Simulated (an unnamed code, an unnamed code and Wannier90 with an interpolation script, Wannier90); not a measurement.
# From a coarse GW mesh to bands everywhere: CsGeCl3 (R3m), part 2 of 3

Aim: the G0W0 bands of CsGeCl3 (R3m) along the symmetry lines, with the gap off the mesh.

unnamed code; LDA, Wannier functions and G0W0, plane waves, PAW. Known limits of the many-body steps: not at the basis limit; no spin-orbit coupling.

So far. Step 2 (LDA bands): The gap is indirect, with the least direct gap 0.002 eV higher.

## 4. Wannier functions by Wannier90 (Cl:3p Cs:5p Ge:4s Ge:4p) on 8×8×8

Localised functions give a small Hamiltonian that interpolates between mesh points at no cost.

This step: maximally localised Wannier functions from the overlaps of LDA states (plane waves, PAW).

The input, w.win:

```
num_iter = 1200
conv_tol = 1.0e-8
conv_window = 5
dis_num_iter = 4000
dis_conv_tol = 1.0e-8
dis_mix_ratio = 0.7
write_hr = true
use_ws_distance = false
num_print_cycles = 50
! dft wannier90 interface
! projections by site (counted from 0) and shell: 2 3P, 3 3P, 4 3P, 0 5P, 1 4S, 1 4P
! states of the run's bands (counted from 1): 1-31
num_bands = 31
num_wann  = 16
dis_win_min = -5.52
dis_win_max = 9.89
dis_froz_min = -5.52
dis_froz_max = 5.93
guiding_centres = true

begin unit_cell_cart
Ang
       3.8468163907054476        2.220960478696855             3.1783005336
      -3.8468163907054476        2.220960478696855             3.1783005336
                      0.0        -4.44192095739371             3.1783005336
end unit_cell_cart

begin atoms_frac
Cs                0.99840335               0.99840335               0.99840335
Ge                0.51553315               0.51553315               0.51553315
Cl                0.49671267               0.49671267               0.94863817
Cl                0.49671267               0.94863817               0.49671267
Cl                0.94863817               0.49671267               0.49671267
end atoms_frac

mp_grid = 8 8 8

[... the mesh's points ...]
```

The run is started by

```
$ OMP_NUM_THREADS=1 mpirun -n 8 wannier90.x w > wannier90.x.log
```

Output:

```text
TEM
                                    ------

                              Lattice Vectors (Ang)
                    a_1     3.846816   2.220960   3.178301
                    a_2    -3.846816   2.220960   3.178301
                    a_3     0.000000  -4.441921   3.178301

                   Unit Cell Volume:     162.92529  (Ang^3)

                        Reciprocal-Space Vectors (Ang^-1)
                    b_1     0.816673   0.471507   0.658967
                    b_2    -0.816673   0.471507   0.658967
                    b_3     0.000000  -0.943013   0.658967

 *----------------------------------------------------------------------------*
 |   Site       Fractional Coordinate          Cartesian Coordinate (Ang)     |
 +----------------------------------------------------------------------------+
 | cs   1   0.99840   0.99840   0.99840   |   -0.00000   0.00000   9.51968    |
 | ge   1   0.51553   0.51553   0.51553   |    0.00000  -0.00000   4.91556    |
 | cl   1   0.49671   0.49671   0.94864   |   -0.00000  -2.00742   6.17246    |
 | cl   2   0.49671   0.94864   0.49671   |   -1.73847   1.00371   6.17246    |
 | cl   3   0.94864   0.49671   0.49671   |    1.73847   1.00371   6.17246    |
 *----------------------------------------------------------------------------*
                                ------------
                                K-POINT GRID
                                ------------

             Grid size =  8 x  8 x  8      Total points =  512

 *---------------------------------- MAIN ------------------------------------*
 |  Number of Wannier Functions               :                16             |
 |  Number of Objective Wannier Functions     :                16             |
 |  Number of input Bloch states              :                31             |
 |  Output verbosity (1=low, 5=high)          :                 1             |
 |  Timing Level (1=low, 5=high)              :                 1             |
 |  Optimisation (0=memory, 3=speed)          :                 3             |
 |  Length Unit                               :               Ang             |
 |  Post-processing setup (write *.nnkp)      :                 F             |
 |  Using Gamma-only branch of algorithms     :                 F             |
 *----------------------------------------------------------------------------*
 *------------------------------- WANNIERISE ---------------------------------*
 |  Total number of iterations                :              1200             |
 |  Number of CG steps before reset           :                 5             |
 |  Trial step length for line search         :             2.000             |
 |  Convergence tolerence                     :         0.100E-07             |
 |  Convergence window                        :                 5             |
 |  Iterations between writing output         :                50             |
 |  Iterations between backing up to disk     :               100             |
 |  Write r^2_nm to file                      :                 F             |
 |  Write xyz WF centres to file              :                 F             |
 |  Write on-site energies <0n|H|0n> to file  :                 F             |
 |  Use guiding centre to control phases      :                 T             |
 |  Use phases for initial projections        :                 F             |
 |  Iterations before starting guiding centres:                 0             |
 |  Iterations between using guiding centres  :                 1             |
 *----------------------------------------------------------------------------*
 *------------------------------- DISENTANGLE --------------------------------*
 |  Using band disentanglement                :                 T             |
 |  Total number of iterations                :              4000             |
 |  Mixing ratio                              :             0.700             |
 |  Convergence tolerence                     :         1.000E-08             |
 |  Convergence window                        :                 3             |
 *----------------------------------------------------------------------------*
 *-------------------------------- PLOTTING ----------------------------------*
 |  Plotting Hamiltonian in WF basis          :                 T             |
 *----------------------------------------------------------------------------*

 *---------------------------------- K-MESH ----------------------------------*
 +----------------------------------------------------------------------------+
 |                    Distance to Nearest-Neighbour Shells                    |
 |                    ------------------------------------                    |
 |          Shell             Distance (Ang^-1)          Multiplicity         |
 |          -----             -----------------          ------------         |
 |             1                   0.143805                      6            |
 |             2                   0.202570                      6            |
 |             3                   0.204168                      6            |
 |             4                   0.247113                      2            |
 |             5                   0.249729                      6            |
[...]
| Iter  Delta Spread     RMS Gradient      Spread (Ang^2)      Time  |<-- CONV
 +--------------------------------------------------------------------+<-- CONV

 ------------------------------------------------------------------------------
 Initial State
  WF centre and spread    1  ( -0.000000, -1.987734,  6.218369 )     1.40774274
  WF centre and spread    2  ( -0.000000, -2.003835,  6.176438 )     1.40080304
  WF centre and spread    3  (  0.000000, -2.074302,  6.168438 )     1.51774145
  WF centre and spread    4  ( -1.721428,  0.993867,  6.218369 )     1.40774274
  WF centre and spread    5  ( -1.799088,  0.997266,  6.170365 )     1.48831253
  WF centre and spread    6  ( -1.732689,  1.041806,  6.174365 )     1.42984313
  WF centre and spread    7  (  1.721428,  0.993867,  6.218369 )     1.40774274
  WF centre and spread    8  (  1.799088,  0.997266,  6.170365 )     1.48831253
  WF centre and spread    9  (  1.732689,  1.041806,  6.174365 )     1.42984313
  WF centre and spread   10  ( -0.000000, -0.000000,  9.517382 )     1.41787101
[...]
Sum of centres and spreads (  0.000000,  0.000425,103.828934 )    28.22080753

      0     0.28
[... cut ...]
7 O_TOT= -0.2731119E-06 <-- DLTA
 ------------------------------------------------------------------------------
 Cycle:    650
[...]
Sum of centres and spreads (  0.000000,  0.000455,103.826853 )    26.70940029

    650    -0.118E-06     0.0003720481       26.7094002898      21.98  <-- CONV
        O_D=      0.0163173 O_OD=      1.6459905 O_TOT=     26.7094003 <-- SPRD
 Delta: O_D=  0.2922003E-06 O_OD= -0.4101263E-06 O_TOT= -0.1179260E-06 <-- DLTA
 ------------------------------------------------------------------------------
 Cycle:    700
[...]
Sum of centres and spreads (  0.000000,  0.000459,103.826852 )    26.70939602

    700    -0.673E-07     0.0002442713       26.7093960240      23.36  <-- CONV
        O_D=      0.0163184 O_OD=      1.6459851 O_TOT=     26.7093960 <-- SPRD
 Delta: O_D=  0.2540952E-06 O_OD= -0.3214280E-06 O_TOT= -0.6733277E-07 <-- DLTA
 ------------------------------------------------------------------------------
 Cycle:    750
[...]
Sum of centres and spreads (  0.000000,  0.000462,103.826852 )    26.70939378

    750    -0.233E-07     0.0001800628       26.7093937825      24.73  <-- CONV
        O_D=      0.0163188 O_OD=      1.6459825 O_TOT=     26.7093938 <-- SPRD
 Delta: O_D= -0.6082818E-07 O_OD=  0.3753742E-07 O_TOT= -0.2329076E-07 <-- DLTA
 ------------------------------------------------------------------------------
 Cycle:    800
[...]
Sum of centres and spreads (  0.000000,  0.000465,103.826852 )    26.70939145

    800    -0.219E-07     0.0001142141       26.7093914509      26.06  <-- CONV
        O_D=      0.0163190 O_OD=      1.6459799 O_TOT=     26.7093915 <-- SPRD
 Delta: O_D=  0.1903736E-08 O_OD= -0.2377806E-07 O_TOT= -0.2187432E-07 <-- DLTA
 ------------------------------------------------------------------------------
 Cycle:    850
[...]
Sum of centres and spreads (  0.000000,  0.000465,103.826852 )    26.70939080

    850    -0.153E-07     0.0001397320       26.7093908010      27.33  <-- CONV
        O_D=      0.0163191 O_OD=      1.6459792 O_TOT=     26.7093908 <-- SPRD
 Delta: O_D=  0.3706277E-08 O_OD= -0.1903935E-07 O_TOT= -0.1533307E-07 <-- DLTA
 ------------------------------------------------------------------------------
 Cycle:    900
[...]
Sum of centres and spreads (  0.000000,  0.000465,103.826852 )    26.70938980

    900    -0.117E-07     0.0001760744       26.7093897965      28.66  <-- CONV
        O_D=      0.0163192 O_OD=      1.6459781 O_TOT=     26.7093898 <-- SPRD
 Delta: O_D= -0.2695276E-08 O_OD= -0.8962652E-08 O_TOT= -0.1165793E-07 <-- DLTA
 ------------------------------------------------------------------------------
 Cycle:    950
[...]
Sum of centres and spreads (  0.000000,  0.000465,103.826852 )    26.70938918

    950    -0.249E-10     0.0000779968       26.7093891798      29.89  <-- CONV
        O_D=      0.0163193 O_OD=      1.6459774 O_TOT=     26.7093892 <-- SPRD
 Delta: O_D=  0.3879435E-11 O_OD= -0.2875034E-10 O_TOT= -0.2487255E-10 <-- DLTA
 ------------------------------------------------------------------------------

             <<<     Delta < 1.000E-08  over  5 iterations     >>>
             <<< Wannierisation convergence criteria satisfied >>>

 Final State
[...]
WF centre and spread   12  ( -0.000000, -0.000317,  9.519370 )     1.41024600
  WF centre and spread   13  ( -0.000001, -0.039347,  5.539479 )     2.45706024
  WF centre and spread   14  ( -0.000009, -0.494904,  4.526749 )     2.19424457
  WF centre and spread   15  (  0.000011, -0.125574,  4.866349 )     3.14794949
  WF centre and spread   16  ( -0.000001,  0.660702,  4.657211 )     2.20121359
  Sum of centres and spreads (  0.000000,  0.000465,103.826852 )    26.70938855

         Spreads (Ang^2)       Omega I      =    25.047092509
        ================       Omega D      =     0.016319343
                               Omega OD     =     1.645976696
    Final Spread (Ang^2)       Omega Total  =    26.709388548
 ------------------------------------------------------------------------------

 Writing checkpoint file w.chk... done

 *---------------------------------------------------------------------------*
 |                               PLOTTING                                    |
 *---------------------------------------------------------------------------*

 All done: wannier90 exiting
```

This step gave:

- gauge-invariant spread: 25.05 Å²
- diagonal spread: 0.01632 Å²
- off-diagonal spread: 1.646 Å²
- total spread: 26.71 Å²
- disentanglement steps: 222
- r.m.s. interpolation error: 1.87e-4 eV
- r.m.s. error near the gap: 4.96e-4 eV

Near the gap the model misses directly solved bands by 0.5 meV r.m.s. and by 3 meV at most in the window tested. This tests the starting bands, not the corrections carried with them.

Wannier functions, by row:

| function | x (Å) | y (Å) | z (Å) | spread (Å²) | nearest atom | distance (Å) |
| --- | --- | --- | --- | --- | --- | --- |
| 1 | 0 | -1.99 | 6.216 | 1.356 | Cl3 | 0.047 |
| 2 | 0 | -2.004 | 6.176 | 1.382 | Cl3 | 0.005 |
| 3 | 0 | -2.076 | 6.168 | 1.423 | Cl3 | 0.069 |
| 4 | -1.724 | 0.995 | 6.216 | 1.357 | Cl4 | 0.047 |
| 5 | -1.8 | 0.998 | 6.17 | 1.412 | Cl4 | 0.062 |
| 6 | -1.734 | 1.042 | 6.174 | 1.389 | Cl4 | 0.038 |
| 7 | 1.724 | 0.995 | 6.216 | 1.357 | Cl5 | 0.047 |
| 8 | 1.8 | 0.998 | 6.17 | 1.412 | Cl5 | 0.062 |
| 9 | 1.734 | 1.042 | 6.174 | 1.389 | Cl5 | 0.038 |
| 10 | 0 | 0 | 9.519 | 1.409 | Cs1 | 0.001 |
| 11 | 0 | 0 | 9.519 | 1.41 | Cs1 | 0 |
| 12 | 0 | 0 | 9.519 | 1.41 | Cs1 | 0 |
| 13 | 0 | -0.039 | 5.539 | 2.457 | Ge2 | 0.625 |
| 14 | 0 | -0.495 | 4.527 | 2.194 | Ge2 | 0.629 |
| 15 | 0 | -0.126 | 4.866 | 3.148 | Ge2 | 0.135 |
| 16 | 0 | 0.661 | 4.657 | 2.201 | Ge2 | 0.709 |

Frozen up to 2.47 eV; above it the model need not follow the bands. The electronic bands at the labelled points (eV, zero at the valence-band top):

| point | band 19 | band 20 | band 21 | band 22 | band 23 | band 24 | band 25 |
| --- | --- | --- | --- | --- | --- | --- | --- |
| Γ | -2.60 | -2.50 | -2.50 | -2.31 | 5.42 | 5.65 | 5.65 |
| halfway | -2.44 | -2.44 | -2.39 | -1.67 | 3.68 | 3.68 | 3.87 |
| T | -2.23 | -2.23 | -2.16 | 0.00 | 1.97 | 1.97 | 1.98 |
| halfway | -2.23 | -2.23 | -2.16 | 0.00 | 1.97 | 1.97 | 1.99 |
| H2 | -2.23 | -2.23 | -2.16 | 0.00 | 1.97 | 1.97 | 1.99 |
| jump to H0 | -2.23 | -2.23 | -2.16 | 0.00 | 1.97 | 1.97 | 1.99 |
| halfway | -2.57 | -2.47 | -2.34 | -1.04 | 2.39 | 3.61 | 3.80 |
| L | -2.74 | -2.63 | -2.61 | -1.58 | 2.81 | 5.18 | 5.24 |
| halfway | -2.69 | -2.62 | -2.54 | -2.07 | 4.17 | 5.29 | 5.38 |
| Γ | -2.60 | -2.50 | -2.50 | -2.31 | 5.42 | 5.65 | 5.65 |
| halfway | -2.82 | -2.57 | -2.50 | -1.77 | 3.94 | 4.11 | 5.15 |
| S0 | -2.69 | -2.68 | -2.20 | -0.75 | 2.35 | 2.45 | 4.88 |
| jump to S2 | -2.69 | -2.68 | -2.20 | -0.75 | 2.35 | 2.45 | 4.88 |
| halfway | -2.69 | -2.68 | -2.20 | -0.75 | 2.35 | 2.45 | 4.88 |
| F | -2.69 | -2.68 | -2.20 | -0.75 | 2.35 | 2.45 | 4.88 |
| halfway | -2.69 | -2.57 | -2.40 | -1.85 | 3.92 | 4.01 | 5.11 |
| Γ | -2.60 | -2.50 | -2.50 | -2.31 | 5.42 | 5.65 | 5.65 |

The same for Kohn-Sham, solved directly:

| point | band 19 | band 20 | band 21 | band 22 | band 23 | band 24 | band 25 |
| --- | --- | --- | --- | --- | --- | --- | --- |
| Γ | -2.60 | -2.50 | -2.50 | -2.31 | 3.21 | 4.09 | 4.09 |
| T | -2.23 | -2.23 | -2.16 | 0.00 | 1.97 | 1.97 | 1.98 |
| H2 | -2.23 | -2.23 | -2.16 | 0.00 | 1.97 | 1.97 | 1.99 |
| H0 | -2.23 | -2.23 | -2.16 | 0.00 | 1.97 | 1.97 | 1.99 |
| L | -2.74 | -2.63 | -2.61 | -1.58 | 2.81 | 4.53 | 5.02 |
| Γ | -2.60 | -2.50 | -2.50 | -2.31 | 3.21 | 4.09 | 4.09 |
| S0 | -2.69 | -2.68 | -2.20 | -0.75 | 2.35 | 2.45 | 4.87 |
| S2 | -2.69 | -2.68 | -2.20 | -0.75 | 2.35 | 2.45 | 4.87 |
| F | -2.69 | -2.68 | -2.20 | -0.75 | 2.35 | 2.45 | 4.87 |
| Γ | -2.60 | -2.50 | -2.50 | -2.31 | 3.21 | 4.09 | 4.09 |

[end of part 2 of 3]

[Paths, hosts, dates, memory and timing lines, banners, echoed tables and standing remarks are left out of the program output.]

[Logs are printed without paths, hosts, clocks, repeated set-up lines and the standing remarks that a program may print on its own settings, such as how far it seeks lower states.]

[Runs of the session that timed out or met a known fault of the program may be left out.]

[Hosts, paths, dates, database ids (printed as entryN), source tags and the programs' standing remarks are cut or masked in the printed files.]
